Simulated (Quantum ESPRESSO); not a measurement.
# PbF2 (Fluorocronite): modes at Γ and the response to a field

Which modes does PbF2 (Fluorocronite) have at the zone centre?

Calculated with Quantum ESPRESSO 7.5; DFT LDA, scalar-relativistic, plane waves, PseudoDojo norm-conserving pseudopotentials.

The database entry behind the starting cell differs from later determinations by our own check (0.1 to 0.3 % short, probably kX units), so it need not match the best structure at ambient conditions.

### Step 1. The structure

It takes space group Fm-3m (No. 225, cubic). The conventional cell has a = 5.927 Å, b = 5.927 Å, c = 5.927 Å, α = 90.00°, β = 90.00°, γ = 90.00°. Pb has 8 F at 2.57 Å nearest. Nearest to F lie 4 Pb at 2.57 Å. Farther neighbours and most contacts between anions are not listed.

### Step 2. A probe with smearing

Before anything dear is run, a loose run with smearing shows whether this is a metal and how far the cell is from rest.

Input file probe.in:

```
&CONTROL
  calculation = 'scf'
  prefix      = 'x'
  outdir      = './tmp'
  pseudo_dir  = './pseudo'
  tprnfor     = .true.
  tstress     = .true.
  verbosity   = 'high'
/
&SYSTEM
  ibrav       = 2
  celldm(1)   = 11.20101145
  nat         = 3
  ntyp        = 2
  ecutwfc     = 92.0
  occupations = 'smearing'
  smearing    = 'gaussian'
  degauss     = 0.01
/
&ELECTRONS
  conv_thr         = 1.0d-07
  mixing_beta      = 0.7
  electron_maxstep = 100
/
ATOMIC_SPECIES
 Pb    207.2000  Pb.upf
 F      18.9984  F.upf
ATOMIC_POSITIONS crystal
 Pb     0.000000000   0.000000000   0.000000000
 F      0.750000000   0.750000000   0.750000000
 F      0.250000000   0.250000000   0.250000000
K_POINTS automatic
 6 6 6 0 0 0
```

Command:

```console
$ OMP_NUM_THREADS=1 mpirun -n 4 pw.x -nk 4 -in probe.in > probe.out
```

Output:

```text
[banners, grids, parts of the stress and lines that vanish by symmetry left out]
Program PWSCF v.7.5
     bravais-lattice index     =            2
     lattice parameter (alat)  =      11.2010  a.u.
[...]
kinetic-energy cutoff     =      92.0000  Ry
     charge density cutoff     =     368.0000  Ry
     scf convergence threshold =      1.0E-07
[...]
Exchange-correlation= SLA  PW   NOGX NOGC
                           (   1   4   0   0   0   0   0)
[...]
48 Sym. Ops., with inversion, found
[...]
(     0          1          0      )
                  (     0          0          1      )
[...]
(  0.0000000  1.0000000  0.0000000 )
                  (  0.0000000  0.0000000  1.0000000 )
[...]
(     1          0         -1      )
                  (     0          0         -1      )
[...]
(     0          1         -1      )
                  (     0          1          0      )
[...]
( -1.0000000  0.0000000  0.0000000 )
                  (  0.0000000  1.0000000  0.0000000 )
[...]
number of k points=    16  Gaussian smearing, width (Ry)=  0.0100
[...]
End of self-consistent calculation
[...]
the Fermi energy is     5.4909 ev
!    total energy              =    -238.99818534 Ry
[...]
convergence has been achieved in   8 iterations
[...]
atom    1 type  1   force =     0.00000000    0.00000000   -0.00000000
     atom    2 type  2   force =     0.00000000    0.00000000    0.00000000
     atom    3 type  2   force =    -0.00000000    0.00000000   -0.00000000
[...]
Total force =     0.000000     Total SCF correction =     0.000000
[...]
total   stress  (Ry/bohr**3)                   (kbar)     P=      -45.31
[...]
XML data file, charge density, pseudopotentials, collected wavefunctions

   JOB DONE.
```

Run time: 5.3 s. Hardware: 4 MPI ranks of Arm Neoverse V2, shared host; 21 s of CPU time.

This step gave:

* volume per atom: 17.35 Å³
* pressure: -4.531 GPa
* gap on the k-mesh: 4.286 eV

A gap of 4.3 eV opens on this mesh, so the crystal is taken as an insulator; the start stands at -4.5 GPa.

### Step 3. Relaxing the cell and atoms

The relaxation runs at a cutoff a fifth above that of the response, since stress converges more slowly with the basis than frequencies do. Forces and stress are brought to rest with tight thresholds.

Input file relax.in:

```
&CONTROL
  calculation   = 'vc-relax'
  prefix        = 'x'
  outdir        = './tmp'
  pseudo_dir    = './pseudo'
  tprnfor       = .true.
  tstress       = .true.
  forc_conv_thr = 2.0d-05
  etot_conv_thr = 1.0d-07
  nstep         = 40
/
&SYSTEM
  ibrav       = 2
  celldm(1)   = 11.20101145
  nat         = 3
  ntyp        = 2
  ecutwfc     = 110
  occupations = 'fixed'
  nbnd        = 16
/
&ELECTRONS
  conv_thr         = 1.0d-11
  mixing_beta      = 0.7
  electron_maxstep = 100
/
&IONS
/
&CELL
  press_conv_thr = 0.2
/
ATOMIC_SPECIES
 Pb    207.2000  Pb.upf
 F      18.9984  F.upf
ATOMIC_POSITIONS crystal
 Pb     0.000000000   0.000000000   0.000000000
 F      0.750000000   0.750000000   0.750000000
 F      0.250000000   0.250000000   0.250000000
K_POINTS automatic
 6 6 6 0 0 0
```

Command:

```console
$ OMP_NUM_THREADS=1 mpirun -n 4 pw.x -nk 4 -in relax.in > relax.out
```

Output:

```text
[banners, grids, parts of the stress and lines that vanish by symmetry left out]
[banner, memory and clock lines left out]
Program PWSCF v.7.5

[...]
kinetic-energy cutoff     =     110.0000  Ry
     charge density cutoff     =     440.0000  Ry
     scf convergence threshold =      1.0E-11
[...]
energy convergence thresh.=      1.0E-07
     force convergence thresh. =      2.0E-05
     press convergence thresh. =      2.0E-01
     Exchange-correlation= SLA  PW   NOGX NOGC
                           (   1   4   0   0   0   0   0)
[...]
48 Sym. Ops., with inversion, found
[...]
number of k points=    16
[...]
End of self-consistent calculation
[...]
highest occupied, lowest unoccupied level (ev):     4.7813    9.0676
!    total energy              =    -238.99823090 Ry
[...]
convergence has been achieved in  19 iterations
[...]
atom    1 type  1   force =     0.00000000    0.00000000    0.00000000
     atom    2 type  2   force =     0.00000000   -0.00000000   -0.00000000
     atom    3 type  2   force =     0.00000000    0.00000000    0.00000000
     Total force =     0.000000     Total SCF correction =     0.000000
[...]
total   stress  (Ry/bohr**3)                   (kbar)     P=      -45.31
[...]
number of bfgs steps    =   0
[...]
CELL_PARAMETERS (alat= 11.20101145)
[...]
ATOMIC_POSITIONS (crystal)
Pb               0.0000000000        0.0000000000        0.0000000000
F                0.7500000000        0.7500000000        0.7500000000
F                0.2500000000        0.2500000000        0.2500000000
[...]
New effective cutoffs (rho, wfc):  446.11  111.71
[...]
End of self-consistent calculation
[...]
highest occupied, lowest unoccupied level (ev):     5.1463    9.4335
!    total energy              =    -239.00028037 Ry
[...]
convergence has been achieved in   7 iterations
[...]
atom    1 type  1   force =     0.00000000    0.00000000    0.00000000
     atom    2 type  2   force =     0.00000000    0.00000000    0.00000000
     atom    3 type  2   force =    -0.00000000   -0.00000000    0.00000000
     Total force =     0.000000     Total SCF correction =     0.000000
[...]
total   stress  (Ry/bohr**3)                   (kbar)     P=      -29.18
[...]
number of bfgs steps    =   1
[...]
CELL_PARAMETERS (alat= 11.20101145)
[...]
ATOMIC_POSITIONS (crystal)
Pb               0.0000000000        0.0000000000        0.0000000000
[...]
New effective cutoffs (rho, wfc):  456.68  114.35
[...]
End of self-consistent calculation
[...]
highest occupied, lowest unoccupied level (ev):     5.7224   10.0059
!    total energy              =    -239.00153131 Ry
[...]
convergence has been achieved in  10 iterations
[...]
atom    1 type  1   force =     0.00000000    0.00000000    0.00000000
     atom    2 type  2   force =    -0.00000000    0.00000000    0.00000000
     atom    3 type  2   force =    -0.00000000   -0.00000000   -0.00000000
     Total force =     0.000000     Total SCF correction =     0.000000
[...]
total   stress  (Ry/bohr**3)                   (kbar)     P=       -0.91
[...]
number of bfgs steps    =   2
[...]
CELL_PARAMETERS (alat= 11.20101145)
[...]
ATOMIC_POSITIONS (crystal)
[...]
New effective cutoffs (rho, wfc):  457.02  114.44
[...]
End of self-consistent calculation
[...]
highest occupied, lowest unoccupied level (ev):     5.7410   10.0244
!    total energy              =    -239.00153237 Ry
[...]
convergence has been achieved in   7 iterations
[...]
atom    1 type  1   force =     0.00000000    0.00000000    0.00000000
     atom    2 type  2   force =    -0.00000000   -0.00000000    0.00000000
     atom    3 type  2   force =    -0.00000000   -0.00000000   -0.00000000
     Total force =     0.000000     Total SCF correction =     0.000000
[...]
total   stress  (Ry/bohr**3)                   (kbar)     P=        0.06
[...]
number of bfgs steps    =   3
[...]
small trust_radius: resetting bfgs history
[...]
CELL_PARAMETERS (alat= 11.20101145)
[...]
ATOMIC_POSITIONS (crystal)
[...]
New effective cutoffs (rho, wfc):  457.01  114.43
[...]
End of self-consistent calculation
[...]
highest occupied, lowest unoccupied level (ev):     5.7405   10.0238
!    total energy              =    -239.00153237 Ry
[...]
convergence has been achieved in   5 iterations
[...]
atom    1 type  1   force =     0.00000000    0.00000000    0.00000000
     atom    2 type  2   force =    -0.00000000   -0.00000000    0.00000000
     atom    3 type  2   force =    -0.00000000    0.00000000   -0.00000000
     Total force =     0.000000     Total SCF correction =     0.000000
[...]
total   stress  (Ry/bohr**3)                   (kbar)     P=        0.04
[...]
bfgs converged in   5 scf cycles and   4 bfgs steps
[...]
End of BFGS Geometry Optimization
     Final enthalpy           =    -239.0015323702 Ry
     File ./tmp/x.bfgs deleted, as requested
[...]
CELL_PARAMETERS (alat= 11.20101145)
[...]
ATOMIC_POSITIONS (crystal)
[...]
F                0.7500000000        0.7500000000        0.7500000000
F                0.2500000000        0.2500000000        0.2500000000
[...]
Final scf calculation at the relaxed structure.
[...]
kinetic-energy cutoff     =     110.0000  Ry
     charge density cutoff     =     440.0000  Ry
     scf convergence threshold =      1.0E-13
[...]
press convergence thresh. =      2.0E-01
     Exchange-correlation= SLA  PW   NOGX NOGC
                           (   1   4   0   0   0   0   0)
[...]
48 Sym. Ops., with inversion, found
[...]
number of k points=    16
[...]
End of self-consistent calculation
[...]
highest occupied, lowest unoccupied level (ev):     5.7405   10.0238
!    total energy              =    -239.00153041 Ry
[...]
convergence has been achieved in  16 iterations
[...]
atom    1 type  1   force =    -0.00000000   -0.00000000   -0.00000000
     atom    2 type  2   force =    -0.00000000    0.00000000   -0.00000000
     atom    3 type  2   force =    -0.00000000   -0.00000000    0.00000000
     Total force =     0.000000     Total SCF correction =     0.000000
[...]
total   stress  (Ry/bohr**3)                   (kbar)     P=        0.03
[...]
XML data file, charge density, pseudopotentials, collected wavefunctions
```

The job ended after 49 s (4 MPI ranks; 3.3 min of CPU time).

The steps of the relaxation:

| step | energy less that of the first step (eV) | largest force (eV/Å) | pressure (GPa) | volume (Å³) |
| --- | --- | --- | --- | --- |
| 1 | 0.0000 | 0.0000 | -4.53 | 52.06 |
| 2 | -0.0279 | 0.0000 | -2.92 | 50.87 |
| 3 | -0.0449 | 0.0000 | -0.09 | 49.11 |
| 4 | -0.0449 | 0.0000 | 0.01 | 49.06 |
| 5 | -0.0449 | 0.0000 | 0.00 | 49.06 |
| 6 | -0.0449 | 0.0000 | 0.00 | 49.06 |

| conventional cell, symmetrised | before | after | change |
| --- | --- | --- | --- |
| a (Å) | 5.927 | 5.811 | -2.0 % |
| b (Å) | 5.927 | 5.811 | -2.0 % |
| c (Å) | 5.927 | 5.811 | -2.0 % |
| volume (Å³/atom) | 17.35 | 16.35 | -5.8 % |

Final coordinates:

```
CELL_PARAMETERS angstrom
-2.90556 0.00000 2.90556
0.00000 2.90556 2.90556
-2.90556 2.90556 0.00000
ATOMIC_POSITIONS crystal
Pb 0.00000 0.00000 0.00000
F 0.75000 0.75000 0.75000
F 0.25000 0.25000 0.25000
```

The last row of the table of steps is pw.x's closing run on a basis chosen anew for the final cell, so its energy can jump.

This step gave:

```
volume per atom   : 16.35 Å³
pressure          : 0.003000 GPa
gap on the k-mesh : 4.283 eV
```

The volume changes by -5.8 % from the cell with which this run began.

### Step 4. Self-consistent run for the response

The response is built on this ground state, so it is converged far tighter than an energy would need. With a gap, occupations are fixed, which also allows the response to an electric field.

Input file scf.in:

```
&CONTROL
  calculation = 'scf'
  prefix      = 'x'
  outdir      = './tmp'
  pseudo_dir  = './pseudo'
  tprnfor     = .true.
  tstress     = .true.
/
&SYSTEM
  ibrav       = 2
  celldm(1)   = 10.98143737
  nat         = 3
  ntyp        = 2
  ecutwfc     = 92.0
  occupations = 'fixed'
  nbnd        = 16
/
&ELECTRONS
  conv_thr         = 1.0d-12
  mixing_beta      = 0.7
  electron_maxstep = 100
/
ATOMIC_SPECIES
 Pb    207.2000  Pb.upf
 F      18.9984  F.upf
ATOMIC_POSITIONS crystal
 Pb     0.000000000   0.000000000   0.000000000
 F      0.750000000   0.750000000   0.750000000
 F      0.250000000   0.250000000   0.250000000
K_POINTS automatic
 8 8 8 0 0 0
```

Command:

```console
$ OMP_NUM_THREADS=1 mpirun -n 4 pw.x -nk 4 -in scf.in > scf.out
```

Output:

```text
[banners, grids, parts of the stress and lines that vanish by symmetry left out]
[banner, memory and clock lines left out]
Program PWSCF v.7.5

[...]
kinetic-energy cutoff     =      92.0000  Ry
     charge density cutoff     =     368.0000  Ry
     scf convergence threshold =      1.0E-12
[...]
Exchange-correlation= SLA  PW   NOGX NOGC
                           (   1   4   0   0   0   0   0)
[...]
48 Sym. Ops., with inversion, found
[...]
number of k points=    29
[...]
End of self-consistent calculation
[...]
highest occupied, lowest unoccupied level (ev):     5.7709   10.0238
!    total energy              =    -239.00148442 Ry
[...]
convergence has been achieved in  14 iterations
[...]
atom    1 type  1   force =     0.00000000    0.00000000    0.00000000
     atom    2 type  2   force =     0.00000000    0.00000000    0.00000000
     atom    3 type  2   force =     0.00000000    0.00000000    0.00000000
     Total force =     0.000000     Total SCF correction =     0.000000
[...]
total   stress  (Ry/bohr**3)                   (kbar)     P=       -0.03
[...]
XML data file, charge density, pseudopotentials, collected wavefunctions
```

Wall time 12 s (4 MPI ranks); 46 s of CPU time.

Read from the output:

```yaml
pressure: -0.003000 GPa
gap_on_the_k_mesh: 4.253 eV
```

The cell stands at -0.0030 GPa, close enough for phonons.

(Part 1 of 4 ends here.)

[Host names and launcher messages were left out of these logs when they were recorded.]

[Logs are printed without paths, hosts, clocks, repeated set-up lines and the standing remarks that a program may print on its own settings, such as how far it seeks lower states.]

[Hosts, paths, dates, database ids (printed as entryN), source tags and the programs' standing remarks are cut or masked in the printed files.]
